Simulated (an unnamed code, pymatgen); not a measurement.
# What cell gives these lines?

A single-phase powder gives the lines below with Co Kα1 X-rays, λ = 1.78896 Å. Its formula is KLiBrF.

Calculated pattern (pymatgen): kinematic powder X-ray diffraction, neutral independent atoms without anomalous dispersion, Lorentz-polarisation factor of an unpolarised beam without monochromator, isotropic B of 0.85 Å² (Br), 0.78 Å² (K), 1.26 Å² (F) and 1.4 Å² (Li). Listed are lines of intensity 1 or more between 5° and 80°, the first 20.

```
2θ (°)      I
10.909   41.8
21.919   36.3
26.419   35.3
32.717   41.2
33.139   85.7
34.180  100.0
35.981   66.8
40.975   84.5
41.324    9.5
48.346   56.0
49.114   61.7
50.470    4.3
51.356    8.4
54.390   11.7
56.624    9.2
56.757    3.5
57.444    5.3
60.270   13.9
60.534   51.2
62.495   14.5
```

Find the lattice, the cell and the symmetry.

A cell with tetragonal axes accounts for every line: 1/d² = (h² + k²)/a² + l²/c². Least squares over the listed lines gives 1/a² = 0.053969 and 1/c² = 0.011294 Å⁻².

| 2θ (°) | 1/d² obs | hkl | 1/d² calc |
| --- | --- | --- | --- |
| 10.909 | 0.01129 | 001 | 0.01129 |
| 21.919 | 0.04517 | 002 | 0.04518 |
| 26.419 | 0.06526 | 101 | 0.06526 |
| 32.717 | 0.09914 | 102 | 0.09914 |
| 33.139 | 0.10165 | 003 | 0.10165 |
| 34.180 | 0.10794 | 110 | 0.10794 |
| 35.981 | 0.11923 | 111 | 0.11923 |
| 40.975 | 0.15311 | 112 | 0.15311 |
| 41.324 | 0.15561 | 103 | 0.15561 |
| 48.346 | 0.20958 | 113 | 0.20958 |
| 49.114 | 0.21588 | 200 | 0.21588 |
| 50.470 | 0.22717 | 201 | 0.22717 |
| 51.356 | 0.23467 | 104 | 0.23467 |
| 54.390 | 0.26105 | 202 | 0.26105 |
| 56.624 | 0.28113 | 211 | 0.28114 |
| 56.757 | 0.28235 | 005 | 0.28235 |
| 57.444 | 0.28864 | 114 | 0.28864 |
| 60.270 | 0.31502 | 212 | 0.31502 |
| 60.534 | 0.31752 | 203 | 0.31752 |
| 62.495 | 0.33632 | 105 | 0.33632 |

Cell: a = 4.3046 Å, c = 9.4097 Å; volume 174.4 Å³.

In the true structure no condition holds for general hkl: the lattice is primitive. Further conditions: hk0: h+k=2n (conditions on zones mark glide planes, those on rows screw axes). Absences alone leave P4/n and P4/nmm; intensities must choose among them.

In the model, 2 formula units of KLiBrF fill the cell, 21.8 Å³ a site, density 2.76 g/cm³.

The pattern was computed from this structure, KLiBrF, P4/nmm (no. 129, origin choice 1):

```
site  atom    x    y       z
  2c    Br  1/2    0  0.3330
  2c     K  1/2    0  0.7062
  2a     F  1/2  1/2       0
  2c    Li    0  1/2  0.9522
```

A made-up structure: cell and coordinates come from a PBE relaxation of a made-up starting structure.

Measured cost of the runs behind these results (KLiBrF), all on 4 threads of AMD EPYC 7B13 (Zen 3), shared host:

| program | run | level | atoms | k-mesh | cutoff | wall time |
| --- | --- | --- | --- | --- | --- | --- |
| pymatgen | X-ray powder pattern | – | – | – | – | 1.4 s |
| unnamed code | cell relaxation | PBE | 8 | 6×6×3 | 420 eV | 16 s |

[Logs are printed without paths, hosts, clocks, repeated set-up lines and the standing remarks that a program may print on its own settings, such as how far it seeks lower states.]

[A formula made up here can match a known compound.]
